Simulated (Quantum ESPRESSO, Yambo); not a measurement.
# Quasiparticle gap of BiSCl (1T monolayer (Janus)) in Yambo, part 2 of 3

Aim: the G0W0 gap of BiSCl (1T monolayer (Janus)) on PBE, step by step.

Quantum ESPRESSO 7.5 and Yambo 5.3.0; PBE and many-body steps on it, plane waves. Known limits of the many-body steps: not at the basis limit; no spin-orbit coupling.

So far. Step 2 (Ground state): The gap is indirect, with the least direct gap 0.29 eV higher. Step 3 (Bands along the symmetry lines): The gap is 1.818 eV, +0.010 eV from the run before at this level.

**4. Empty states on the mesh, 6×6×1 mesh, 134 bands**

Level of this step: DFT, PBE, plane waves, norm-conserving pseudopotentials (Quantum ESPRESSO).

The sums over transitions need many empty states on a uniform mesh; this step solves for them.

The input, pw.in:

```
&control
  calculation = 'nscf'
  prefix = 'x'
  outdir = 'o'
  pseudo_dir = 'pseudo'
/
&system
  ibrav = 0
  nat = 3
  ntyp = 3
  ecutwfc = 76.0
  nbnd = 134
  force_symmorphic = .true.
/
&electrons
  conv_thr = 1e-9
  electron_maxstep = 80
  diago_full_acc = .true.
  diago_thr_init = 5e-6
/
ATOMIC_SPECIES
  Bi 208.98 Bi.upf
  S 32.06 S.upf
  Cl 35.45 Cl.upf
CELL_PARAMETERS angstrom
  4.0666786881 -0.0000000000 0.0000000000
  -2.0333393440 3.5218470529 0.0000000000
  0.0000000000 0.0000000000 15.0000000000
ATOMIC_POSITIONS crystal
  Bi 0.0000000000 0.0000000000 0.5075045682
  S 0.3333333333 0.6666666667 0.6025945724
  Cl 0.6666666667 0.3333333333 0.3899008594
K_POINTS automatic
  6 6 1 0 0 0
```

The run is started by

```sh
$ OMP_NUM_THREADS=1 mpirun -n 4 pw.x -nk 4 -in pw.in > pw.out
```

What it wrote:

```text
[banner, memory and clock lines left out]
Program PWSCF v.7.5 starts

     Atomic positions and unit cell read from directory:
     o/x.save/

     Message from routine setup:
     using ibrav=0 with symmetry is DISCOURAGED, use correct ibrav instead

     G-vector sticks info

     bravais-lattice index     =            0
     lattice parameter (alat)  =       7.6849  a.u.
     unit-cell volume          =    1449.7670 (a.u.)^3
     number of atoms/cell      =            3
     number of atomic types    =            3
     number of electrons       =        36.00
     number of Kohn-Sham states=          134
     kinetic-energy cutoff     =      76.0000  Ry
     charge density cutoff     =     304.0000  Ry
     Exchange-correlation= PBE
                           (   1   4   3   4   0   0   0)

     celldm(1)=   7.684909  celldm(2)=   0.000000  celldm(3)=   0.000000
     celldm(4)=   0.000000  celldm(5)=   0.000000  celldm(6)=   0.000000

     crystal axes: (cart. coord. in units of alat)
               a(1) = (   1.000000  -0.000000   0.000000 )
               a(2) = (  -0.500000   0.866025   0.000000 )
               a(3) = (   0.000000   0.000000   3.688514 )

     reciprocal axes: (cart. coord. in units 2 pi/alat)
               b(1) = (  1.000000  0.577350 -0.000000 )
               b(2) = (  0.000000  1.154701 -0.000000 )
               b(3) = ( -0.000000 -0.000000  0.271112 )
     Pseudo is Norm-conserving + core correction, Zval = 23.0
     Generated using ONCVPSP code by D. R. Hamann
     Using radial grid of 1484 points,  7 beta functions with:
     Pseudo is Norm-conserving + core correction, Zval =  6.0
     Generated using ONCVPSP code by D. R. Hamann
     Using radial grid of 1146 points,  6 beta functions with:
     Pseudo is Norm-conserving + core correction, Zval =  7.0
     Generated using ONCVPSP code by D. R. Hamann
     Using radial grid of 1028 points,  6 beta functions with:
     Bi               23.00   208.98000     Bi( 1.00)
     S                 6.00    32.06000     S ( 1.00)
     Cl                7.00    35.45000     Cl( 1.00)

      6 Sym. Ops. (no inversion) found

   Cartesian axes

     site n.     atom                  positions (alat units)
         1        Bi     tau(   1) = (   0.0000000   0.0000000   1.8719375  )
         2        S      tau(   2) = (  -0.0000000   0.5773503   2.2226783  )
         3        Cl     tau(   3) = (   0.5000000   0.2886751   1.4381547  )

     number of k points=     7
                       cart. coord. in units 2pi/alat
        k(    1) = (   0.0000000   0.0000000   0.0000000), wk =   0.0555556
        k(    2) = (   0.0000000   0.1924501   0.0000000), wk =   0.3333333
        k(    3) = (   0.0000000   0.3849002   0.0000000), wk =   0.3333333
        k(    4) = (   0.0000000  -0.5773503   0.0000000), wk =   0.1666667
        k(    5) = (   0.1666667   0.2886751   0.0000000), wk =   0.3333333
        k(    6) = (   0.1666667   0.4811252   0.0000000), wk =   0.6666667
        k(    7) = (   0.3333333   0.5773503   0.0000000), wk =   0.1111111

     Dense  grid:   129805 G-vectors     FFT dimensions: (  45,  45, 160)

     The potential is recalculated from file :
     o/x.save/charge-density

     Starting wfcs are   21 randomized atomic wfcs +  113 random wfcs

     Band Structure Calculation

     End of band structure calculation

          k = 0.0000 0.0000 0.0000 ( 16255 PWs)   bands (ev):

  -154.8419 -92.9320 -92.9196 -92.9196 -24.1963 -24.1906 -24.1906 -24.1757
   -24.1757 -16.2252 -14.3629  -9.8188  -3.6925  -3.6609  -3.6609  -2.8395
    -2.8395  -2.2043  -0.1102   1.3913   1.3913   4.3381   4.7755   5.8625
[...]
[... 5 further rows ...]
[...]
39.0704  39.1176  39.1176  39.4744  39.6385  39.6385

          k = 0.0000 0.1925 0.0000 ( 16259 PWs)   bands (ev):

[...]
[... 5 further rows ...]
[...]
37.3267  37.6704  37.6932  37.9358  38.0248  38.5483

          k = 0.0000 0.3849 0.0000 ( 16194 PWs)   bands (ev):

[...]
22.9790  23.3992  23.5201  23.7740  24.0659  24.3086  24.3998  24.8243
     [... 5 further rows ...]
    34.4234  34.4893  34.6862  35.0826  35.3434  35.5435  36.1112  36.3743
    36.6542  37.0115  37.0524  37.3782  37.8561  37.8849

          k = 0.0000-0.5774 0.0000 ( 16200 PWs)   bands (ev):

     [... further k-points ...]

     highest occupied, lowest unoccupied level (ev):    -1.9409   -0.1102

     XML data file, pseudopotentials, collected wavefunctions
```

The job ended after 30 s (4 MPI ranks of Intel Xeon 6975P-C (Granite Rapids), shared host; peak memory 1.1 GiB; 2 min of CPU time).

Numbers from this step:

* gap: 1.831 eV
* k of the valence top: 0, 0.1667, 0
* k of the conduction bottom: 0, 0, 0
* least direct gap: 2.094 eV
* k points computed: 7
* lowest point of the top converged band, above the valence top: 38.47 eV

On this mesh the gap is 1.831 eV.

**5. Conversion and set-up**

This step: Yambo 5.3.0; conversion and set-up on PBE, plane waves, norm-conserving pseudopotentials.

The states are converted to the many-body program's format and the q mesh is built.

The run is started by

```sh
$ (cd o/x.save; p2y > p2y.log; mv SAVE ../..); yambo > setup.log
```

What it wrote:

```text
 Yambo, version 5.3.0

 [02] CORE Variables Setup
 =========================

  [02.01] Unit cells
  ==================

  Cell kind             :  HCP
  Atoms in the cell     :  Bi  S  Cl
  number of Bi atoms    :  1
  number of S  atoms    :  1
  number of Cl atoms    :  1

  List of atomic masses
  Mass of Bi    :  208.9800
  Mass of S     :  32.06000
  Mass of Cl    :  35.45000

  List of atomic coordinates    : [cc]
  Bi1       :   0.00000   0.00000  14.38567  order 1
  S1       : -0.32125E-09   4.4369       17.081      order 2
  Cl1       :   3.84245   2.21844  11.05209  order 3

  Alat factors          :   7.68491   6.65533  28.34589 [a.u.]
  Direct lattice volume :   1449.77    [a.u.]
  Direct lattice vectors:  A[ 1 ]  A[ 2 ]  A[ 3 ]
   A[ 1 ]:  1.000000 -0.000000  0.000000  [iru]
   7.684909 -0.000000  0.000000  [cc]
   A[ 2 ]: -0.500000  1.000000  0.000000  [iru]
  -3.842454  6.655326  0.000000  [cc]
   A[ 3 ]:  0.000000  0.000000  1.000000  [iru]
    0.00000   0.00000  28.34589  [cc]

  Recip. lattice volume :  0.171097 [a.u.]
  Recip. lattice vectors:  B[ 1 ]  B[ 2 ]  B[ 3 ]
   B[ 1 ]:  1.000000  0.500000  0.000000  [iku]
   0.817600  0.472042 -0.000000  [cc]
   B[ 2 ]:  0.000000  1.000000  0.000000  [iku]
   0.000000  0.944084 -0.000000  [cc]
   B[ 3 ]:  0.000000  0.000000  1.000000  [iku]
  -0.000000 -0.000000  0.221661  [cc]

  [02.02] Symmetries
  ==================

  Inversion symmetry    : yes
  Spatial inversion     : no
  Inversion index       :   7
  K-space Time-reversal : yes
  Magnetic symmetries   : no
  Time-reversal derived K-space symmetries:   7  12
  Group table correct   : yes
  Symmetries units      :  [cc]

   [S  1]:   1.0000       0.0000       0.0000      0.48757E-16   1.0000       0.0000       0.0000       0.0000       1.0000
   [S  2]: -0.500000  0.866025  0.000000 -0.866025 -0.500000  0.000000  0.000000  0.000000  1.000000
   [S  3]: -0.500000 -0.866025  0.000000  0.866025 -0.500000  0.000000  0.000000  0.000000  1.000000
   [S  4]:  -1.0000       0.0000       0.0000      0.28394E-10   1.0000       0.0000       0.0000       0.0000       1.0000
   [S  5]:  0.500000  0.866025  0.000000  0.866025 -0.500000  0.000000  0.000000  0.000000  1.000000
   [S  6]:  0.500000 -0.866025  0.000000 -0.866025 -0.500000  0.000000  0.000000  0.000000  1.000000
   [S* 7]:  -1.0000      -0.0000      -0.0000     -0.48757E-16  -1.0000      -0.0000      -0.0000      -0.0000      -1.0000
   [S* 8]:  0.500000 -0.866025 -0.000000  0.866025  0.500000 -0.000000 -0.000000 -0.000000 -1.000000
   [S* 9]:  0.500000  0.866025 -0.000000 -0.866025  0.500000 -0.000000 -0.000000 -0.000000 -1.000000
   [S*10]:   1.0000      -0.0000      -0.0000     -0.28394E-10  -1.0000      -0.0000      -0.0000      -0.0000      -1.0000
   [S*11]: -0.500000 -0.866025 -0.000000 -0.866025  0.500000 -0.000000 -0.000000 -0.000000 -1.000000
[...]
K/Q-points units:
  rlu = crystal or reduced units; cc = cartesian coordinates; iku = interal k-units

  K [1]          [rlu]:  0.000000  0.000000  0.000000
         WF components:  16255
  K [2]          [rlu]:  0.000000  0.166667  0.000000
         WF components:  16259
  K [3]          [rlu]:  0.000000  0.333333  0.000000
         WF components:  16194
  K [4]          [rlu]:  0.000000 -0.500000  0.000000
         WF components:  16200
  K [5]          [rlu]:  0.166667  0.166667  0.000000
         WF components:  16199
  K [6]          [rlu]:  0.166667  0.333333  0.000000
         WF components:  16230
  K [7]          [rlu]:  0.333333  0.333333  0.000000
         WF components:  16224

  [02.05] Energies & Occupations
  ==============================

  [X] === General ===
  [X] Electronic Temperature                        :  0.000000  0.000000 [eV K]
  [X] Bosonic    Temperature                        :  0.000000  0.000000 [eV K]
  [X] Finite Temperature mode                       : no
  [X] El. density                                   :  0.16757E+24 [cm-3]
  [X] Fermi Level                                   : -1.940938 [eV]

  [X] === Gaps and Widths ===
  [X] Conduction Band Min                           :  1.830716 [eV]
  [X] Valence Band Max                              :  0.000000 [eV]
  [X] Filled Bands                                  :  18
  [X] Empty Bands                                   :   19  134
  [X] Direct Gap                                    :  2.094106 [eV]
  [X] Direct Gap localized at k                     :  1
  [X] Indirect Gap                                  :  1.830716 [eV]
  [X] Indirect Gap between kpts                     :  2  1
  [X] Last valence band width                       :  0.666912 [eV]
  [X] 1st conduction band width                     :  2.079830 [eV]

  E @ K [1]:  [eV]
  -152.9010  -90.9910  -90.9786  -90.9786  -22.2554  -22.2497  -22.2497  -22.2347
[...]
occ @ K [1]
[...]
E @ K [2]:  [eV]
[...]
occ @ K [2]
[...]
E @ K [3]:  [eV]
[...]
occ @ K [3]
[...]
E @ K [4]:  [eV]
[...]
occ @ K [4]
[...]
E @ K [5]:  [eV]
[...]
occ @ K [5]
[...]
E @ K [6]:  [eV]
[...]
occ @ K [6]
[...]
E @ K [7]:  [eV]
[...]
occ @ K [7]
[...]
0.000000  0.000000  0.000000  0.000000  0.000000  0.000000  0.000000  0.000000
   0.000000  0.000000  0.000000  0.000000  0.000000  0.000000  0.000000  0.000000

 [03] Transferred momenta grid and indexing
 ==========================================

 IBZ Q-points                                      :   7
 BZ  Q-points                                      :   36

 K/Q-points units:
 rlu = crystal or reduced units; cc = cartesian coordinates; iku = interal k-units

 Q [1]          [rlu]:  0.000000  0.000000  0.000000
 Q [2]          [rlu]:  0.93832E-17  0.16667       0.0000
 Q [3]          [rlu]:  0.18766E-16  0.33333       0.0000
 Q [4]          [rlu]: -0.28150E-16 -0.50000       0.0000
 Q [5]          [rlu]:  0.166667  0.166667  0.000000
 Q [6]          [rlu]:  0.166667  0.333333  0.000000
 Q [7]          [rlu]:  0.333333  0.333333  0.000000

  [03.01] X indexes
  =================

   [03.01.01] Sigma indexes
   ========================

 [06] Game Over & Game summary
```

[end of part 2 of 3]

[Paths, hosts, dates, memory and timing lines, banners, echoed tables and standing remarks are left out of the program output.]

[Logs are printed without paths, hosts, clocks, repeated set-up lines and the standing remarks that a program may print on its own settings, such as how far it seeks lower states.]

[Runs of the session that timed out or met a known fault of the program may be left out.]

[Hosts, paths, dates, database ids (printed as entryN), source tags and the programs' standing remarks are cut or masked in the printed files.]
